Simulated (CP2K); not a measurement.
# Core excitations of chlorobenzene, part 2 of 3

Aim: the absorption lines of gas-phase chlorobenzene (C K edge), atom by atom, and how they depend on functional, basis and the core-level correction.

CP2K 2026.2; core excitations of chlorobenzene by linear-response TDDFT with core-valence separation.

So far. Step 2 (Geometry): The optimisation converged. Bond lengths (Å): Cl1–C2 1.747, C2–C3 1.398, C2–C7 1.397, C3–C4 1.397, C4–C5 1.398, C5–C6 1.399, C6–C7 1.397, C–H 1.089 to 1.090.

### Step 4. GW2X correction, C K edge

Level of this step: core excitations by linear-response TDDFT with core-valence separation, all-electron GAPW, PBEh(45%), GW2X correction of the core level (CP2K).

Changed: GW2X switched on. The orbitals of the earlier run with this functional and basis are copied in, so most of the SCF is skipped.

Input file run.inp:

```
&GLOBAL
  PROJECT mol
  RUN_TYPE ENERGY
  PRINT_LEVEL LOW
  PREFERRED_DIAG_LIBRARY SCALAPACK
&END GLOBAL
&FORCE_EVAL
  &DFT
    BASIS_SET_FILE_NAME EMSL_BASIS_SETS
    POTENTIAL_FILE_NAME POTENTIAL
    AUTO_BASIS RI_XAS MEDIUM
    CHARGE 0
    &MGRID
      CUTOFF 300
      REL_CUTOFF 50
      NGRIDS 5
    &END MGRID
    &QS
      METHOD GAPW
    &END QS
    &POISSON
      PERIODIC NONE
      PSOLVER WAVELET
    &END POISSON
    &SCF
      SCF_GUESS RESTART
      EPS_SCF 1.0E-07
      MAX_SCF 60
    &END SCF
    &XC
      &XC_FUNCTIONAL
        &HYB_GGA_XC_PBEH
          _BETA 0.45
        &END HYB_GGA_XC_PBEH
      &END XC_FUNCTIONAL
      &HF
        FRACTION 0.45
        &MEMORY
          MAX_MEMORY 6000
        &END MEMORY
      &END HF
    &END XC
    &XAS_TDP
      &DONOR_STATES
        DEFINE_EXCITED BY_INDEX
        ATOM_LIST 2 3 4 5
        STATE_TYPES 1s 1s 1s 1s
        N_SEARCH 11
        LOCALIZE
      &END DONOR_STATES
      TAMM_DANCOFF T
      N_EXCITED 30
      GRID C 150 200
      &KERNEL
        RI_REGION 3
        &XC_FUNCTIONAL
          &HYB_GGA_XC_PBEH
            _BETA 0.45
          &END HYB_GGA_XC_PBEH
        &END XC_FUNCTIONAL
        &EXACT_EXCHANGE
          FRACTION 0.45
        &END EXACT_EXCHANGE
      &END KERNEL
      &GW2X
      &END GW2X
    &END XAS_TDP
    &LOCALIZE
    &END LOCALIZE
  &END DFT
  &SUBSYS
    &CELL
      ABC 14 14 14
      PERIODIC NONE
    &END CELL
    &TOPOLOGY
      &CENTER_COORDINATES
      &END CENTER_COORDINATES
    &END TOPOLOGY
    &COORD
      Cl    3.068373    0.222845   -0.001579
      C     1.325907    0.095584   -0.000651
      C     0.554478    1.260918    0.011775
      C    -0.838628    1.152110    0.012306
      C    -1.451445   -0.104684    0.000722
      C    -0.663834   -1.260335   -0.011669
      C     0.730553   -1.168508   -0.012189
      H     1.040531    2.234863    0.021679
      H    -1.446066    2.057153    0.023015
      H    -2.538059   -0.184155    0.001212
      H    -1.134016   -2.243750   -0.021748
      H     1.352205   -2.062041   -0.022872
    &END COORD
    &KIND Cl
      BASIS_SET aug-pc-1
      POTENTIAL ALL
    &END KIND
    &KIND C
      BASIS_SET aug-pc-1
      POTENTIAL ALL
    &END KIND
    &KIND H
      BASIS_SET aug-pc-1
      POTENTIAL ALL
    &END KIND
  &END SUBSYS
&END FORCE_EVAL
```

Command:

```sh
> OMP_NUM_THREADS=4 cp2k.psmp -i run.inp -o run.out
```

Numbers of over 12 decimals in the logs are rounded to 6 here.

What it wrote:

```text
 [... SCF ...]
 Total energy:                                              -691.430422
 [...]
  # Start of calculations for donor state of type 1s for atom   3 of kind C
    The following localized MO(s) have been associated with the donor state(s)
    based on the overlap with the components of a minimal STO basis:
                                             Spin   MO index     overlap(sum)
                                                1          4          0.98711
    The next best overlap for spin 1 is 0.00000 for MO with index    1
    Mulliken population analysis retricted to the associated MO(s) yields:
                                                  Spin  MO index     charge
                                                     1         4      0.986
    - GW2X correction for donor MO with spin  1 and MO index    4:
                             iteration                convergence (eV)
                                     1                       11.378498
                                     2                        2.366391
                                     3                        0.038190
                                     4                        0.000009
      Final GW2X shift for this donor MO (eV):   5.270069
    Calculations done:
    First singlet XAS excitation energy (eV):                286.501666
    Ionization potentials for XPS (GW2X):                    291.558204
  # Start of calculations for donor state of type 1s for atom   4 of kind C
    The following localized MO(s) have been associated with the donor state(s)
    based on the overlap with the components of a minimal STO basis:
                                             Spin   MO index     overlap(sum)
                                                1          6          0.98811
    The next best overlap for spin 1 is 0.00000 for MO with index    1
    Mulliken population analysis retricted to the associated MO(s) yields:
                                                  Spin  MO index     charge
                                                     1         6      0.988
    - GW2X correction for donor MO with spin  1 and MO index    6:
                             iteration                convergence (eV)
[...]
Final GW2X shift for this donor MO (eV):   5.353338
    Calculations done:
    First singlet XAS excitation energy (eV):                286.528713
    Ionization potentials for XPS (GW2X):                    291.623930
  # Computing the RI 3-center Exchange integrals for batch    2(/   2) of 2 atoms of kind: C
  # Start of calculations for donor state of type 1s for atom   2 of kind C
    The following localized MO(s) have been associated with the donor state(s)
    based on the overlap with the components of a minimal STO basis:
                                             Spin   MO index     overlap(sum)
                                                1          2          0.98758
    The next best overlap for spin 1 is 0.00000 for MO with index    1
    Mulliken population analysis retricted to the associated MO(s) yields:
                                                  Spin  MO index     charge
                                                     1         2      0.987
    - GW2X correction for donor MO with spin  1 and MO index    2:
                             iteration                convergence (eV)
[...]
Final GW2X shift for this donor MO (eV):   4.769961
    Calculations done:
    First singlet XAS excitation energy (eV):                287.320656
    Ionization potentials for XPS (GW2X):                    292.477649
  # Start of calculations for donor state of type 1s for atom   5 of kind C
    The following localized MO(s) have been associated with the donor state(s)
    based on the overlap with the components of a minimal STO basis:
                                             Spin   MO index     overlap(sum)
                                                1          7          0.98707
    The next best overlap for spin 1 is 0.00000 for MO with index    1
    Mulliken population analysis retricted to the associated MO(s) yields:
                                                  Spin  MO index     charge
                                                     1         7      0.986
    - GW2X correction for donor MO with spin  1 and MO index    7:
                             iteration                convergence (eV)
[...]
3                        0.037330
                                     4                        0.000008
      Final GW2X shift for this donor MO (eV):   5.373384
    Calculations done:
    First singlet XAS excitation energy (eV):                286.550585
    Ionization potentials for XPS (GW2X):                    291.540495
  !===========================================================================!
  !     End of TDDFPT driven X-rays absorption spectroscopy calculations      !
  !===========================================================================!
 ENERGY| Total FORCE_EVAL ( QS ) energy [hartree]           -689.541287
```

Wall time 33 s (4 threads of Arm Neoverse V1, shared host); peak memory 3 GiB.

The closing ENERGY line (-689.541 Ha) differs from the SCF total energy (-691.430 Ha); it is printed after the GW2X step and isn't used here.

Against PBEh(45%) in aug-pc-1, the leading lines move by +4.77 eV (C2, to 287.32), +5.27 eV (C3, to 286.50), +5.35 eV (C4, to 286.53) and +5.37 eV (C5, to 286.55).

```
atom  GW2X shift (eV)  core ionisation energy (eV)  leading line (eV)  term value (eV)
  C2             4.77                       292.48             287.32             5.16
  C3             5.27                       291.56             286.50             5.06
  C4             5.35                       291.62             286.53             5.09
  C5             5.37                       291.54             286.55             4.99
```

### Step 5. Another functional, C K edge

Changed: functional from PBEh(45%) to PBEh(60%).

Input file run.inp:

```
&GLOBAL
  PROJECT mol
  RUN_TYPE ENERGY
  PRINT_LEVEL LOW
  PREFERRED_DIAG_LIBRARY SCALAPACK
&END GLOBAL
&FORCE_EVAL
  &DFT
    BASIS_SET_FILE_NAME EMSL_BASIS_SETS
    POTENTIAL_FILE_NAME POTENTIAL
    AUTO_BASIS RI_XAS MEDIUM
    CHARGE 0
    &MGRID
      CUTOFF 300
      REL_CUTOFF 50
      NGRIDS 5
    &END MGRID
    &QS
      METHOD GAPW
    &END QS
    &POISSON
      PERIODIC NONE
      PSOLVER WAVELET
    &END POISSON
    &SCF
      SCF_GUESS ATOMIC
      EPS_SCF 1.0E-07
      MAX_SCF 60
    &END SCF
    &XC
      &XC_FUNCTIONAL
        &HYB_GGA_XC_PBEH
          _BETA 0.60
        &END HYB_GGA_XC_PBEH
      &END XC_FUNCTIONAL
      &HF
        FRACTION 0.6
        &MEMORY
          MAX_MEMORY 6000
        &END MEMORY
      &END HF
    &END XC
    &XAS_TDP
      &DONOR_STATES
        DEFINE_EXCITED BY_INDEX
        ATOM_LIST 2 3 4 5
        STATE_TYPES 1s 1s 1s 1s
        N_SEARCH 11
        LOCALIZE
      &END DONOR_STATES
      TAMM_DANCOFF T
      N_EXCITED 30
      GRID C 150 200
      &KERNEL
        RI_REGION 3
        &XC_FUNCTIONAL
          &HYB_GGA_XC_PBEH
            _BETA 0.60
          &END HYB_GGA_XC_PBEH
        &END XC_FUNCTIONAL
        &EXACT_EXCHANGE
          FRACTION 0.6
        &END EXACT_EXCHANGE
      &END KERNEL
    &END XAS_TDP
    &LOCALIZE
    &END LOCALIZE
  &END DFT
  &SUBSYS
    &CELL
      ABC 14 14 14
      PERIODIC NONE
    &END CELL
    &TOPOLOGY
      &CENTER_COORDINATES
      &END CENTER_COORDINATES
    &END TOPOLOGY
    &COORD
      Cl    3.068373    0.222845   -0.001579
      C     1.325907    0.095584   -0.000651
      C     0.554478    1.260918    0.011775
      C    -0.838628    1.152110    0.012306
      C    -1.451445   -0.104684    0.000722
      C    -0.663834   -1.260335   -0.011669
      C     0.730553   -1.168508   -0.012189
      H     1.040531    2.234863    0.021679
      H    -1.446066    2.057153    0.023015
      H    -2.538059   -0.184155    0.001212
      H    -1.134016   -2.243750   -0.021748
      H     1.352205   -2.062041   -0.022872
    &END COORD
    &KIND Cl
      BASIS_SET aug-pc-1
      POTENTIAL ALL
    &END KIND
    &KIND C
      BASIS_SET aug-pc-1
      POTENTIAL ALL
    &END KIND
    &KIND H
      BASIS_SET aug-pc-1
      POTENTIAL ALL
    &END KIND
  &END SUBSYS
&END FORCE_EVAL
```

What it wrote:

```text
 [... SCF ...]
 Total energy:                                              -691.466966
 [...]
  # Start of calculations for donor state of type 1s for atom   3 of kind C
    The following localized MO(s) have been associated with the donor state(s)
    based on the overlap with the components of a minimal STO basis:
                                             Spin   MO index     overlap(sum)
                                                1          4          0.98876
[...]
Mulliken population analysis retricted to the associated MO(s) yields:
                                                  Spin  MO index     charge
                                                     1         7      0.988
    Calculations done:
    First singlet XAS excitation energy (eV):                285.162947
  !===========================================================================!
  !     End of TDDFPT driven X-rays absorption spectroscopy calculations      !
  !===========================================================================!
 ENERGY| Total FORCE_EVAL ( QS ) energy [hartree]           -691.466966
```

It took 79 s on 4 threads; peak memory 2.9 GiB; 3.8 min of CPU time.

Against PBEh(45%) in aug-pc-1, the leading lines move by +3.98 eV (C2, to 286.53), +4.00 eV (C3, to 285.23), +3.96 eV (C4, to 285.14) and +3.98 eV (C5, to 285.16); the strength of C2's goes from 0.0580 to 0.0669.

### Step 6. GW2X on another functional, C K edge

Changed: functional from PBEh(45%) to PBEh(60%) and GW2X switched on. The orbitals of the earlier run with this functional and basis are copied in, so most of the SCF is skipped.

Input file run.inp:

```
&GLOBAL
  PROJECT mol
  RUN_TYPE ENERGY
  PRINT_LEVEL LOW
  PREFERRED_DIAG_LIBRARY SCALAPACK
&END GLOBAL
&FORCE_EVAL
  &DFT
    BASIS_SET_FILE_NAME EMSL_BASIS_SETS
    POTENTIAL_FILE_NAME POTENTIAL
    AUTO_BASIS RI_XAS MEDIUM
    CHARGE 0
    &MGRID
      CUTOFF 300
      REL_CUTOFF 50
      NGRIDS 5
    &END MGRID
    &QS
      METHOD GAPW
    &END QS
    &POISSON
      PERIODIC NONE
      PSOLVER WAVELET
    &END POISSON
    &SCF
      SCF_GUESS RESTART
      EPS_SCF 1.0E-07
      MAX_SCF 60
    &END SCF
    &XC
      &XC_FUNCTIONAL
        &HYB_GGA_XC_PBEH
          _BETA 0.60
        &END HYB_GGA_XC_PBEH
      &END XC_FUNCTIONAL
      &HF
        FRACTION 0.6
        &MEMORY
          MAX_MEMORY 6000
        &END MEMORY
      &END HF
    &END XC
    &XAS_TDP
      &DONOR_STATES
        DEFINE_EXCITED BY_INDEX
        ATOM_LIST 2 3 4 5
        STATE_TYPES 1s 1s 1s 1s
        N_SEARCH 11
        LOCALIZE
      &END DONOR_STATES
      TAMM_DANCOFF T
      N_EXCITED 30
      GRID C 150 200
      &KERNEL
        RI_REGION 3
        &XC_FUNCTIONAL
          &HYB_GGA_XC_PBEH
            _BETA 0.60
          &END HYB_GGA_XC_PBEH
        &END XC_FUNCTIONAL
        &EXACT_EXCHANGE
          FRACTION 0.6
        &END EXACT_EXCHANGE
      &END KERNEL
      &GW2X
      &END GW2X
    &END XAS_TDP
    &LOCALIZE
    &END LOCALIZE
  &END DFT
  &SUBSYS
    &CELL
      ABC 14 14 14
      PERIODIC NONE
    &END CELL
    &TOPOLOGY
      &CENTER_COORDINATES
      &END CENTER_COORDINATES
    &END TOPOLOGY
    &COORD
      Cl    3.068373    0.222845   -0.001579
      C     1.325907    0.095584   -0.000651
      C     0.554478    1.260918    0.011775
      C    -0.838628    1.152110    0.012306
      C    -1.451445   -0.104684    0.000722
      C    -0.663834   -1.260335   -0.011669
      C     0.730553   -1.168508   -0.012189
      H     1.040531    2.234863    0.021679
      H    -1.446066    2.057153    0.023015
      H    -2.538059   -0.184155    0.001212
      H    -1.134016   -2.243750   -0.021748
      H     1.352205   -2.062041   -0.022872
    &END COORD
    &KIND Cl
      BASIS_SET aug-pc-1
      POTENTIAL ALL
    &END KIND
    &KIND C
      BASIS_SET aug-pc-1
      POTENTIAL ALL
    &END KIND
    &KIND H
      BASIS_SET aug-pc-1
      POTENTIAL ALL
    &END KIND
  &END SUBSYS
&END FORCE_EVAL
```

What it wrote:

```text
 [... SCF ...]
 Total energy:                                              -691.466966
 [...]
  # Start of calculations for donor state of type 1s for atom   3 of kind C
    The following localized MO(s) have been associated with the donor state(s)
    based on the overlap with the components of a minimal STO basis:
                                             Spin   MO index     overlap(sum)
                                                1          4          0.98876
[...]
4                        0.000008
      Final GW2X shift for this donor MO (eV):  -0.026744
    Calculations done:
    First singlet XAS excitation energy (eV):                285.136204
    Ionization potentials for XPS (GW2X):                    291.695162
  !===========================================================================!
  !     End of TDDFPT driven X-rays absorption spectroscopy calculations      !
  !===========================================================================!
 ENERGY| Total FORCE_EVAL ( QS ) energy [hartree]           -689.547454
```

The job ended after 33 s (4 threads; peak memory 3 GiB).

The closing ENERGY line (-689.547 Ha) differs from the SCF total energy (-691.467 Ha); it is printed after the GW2X step and isn't used here.

[end of part 2 of 3]

[Banner, clock and machine lines of the logs are left out without a mark of their own.]

[Logs are printed without paths, hosts, clocks, repeated set-up lines and the standing remarks that a program may print on its own settings, such as how far it seeks lower states.]

[Hosts, paths, dates, database ids (printed as entryN), source tags and the programs' standing remarks are cut or masked in the printed files.]
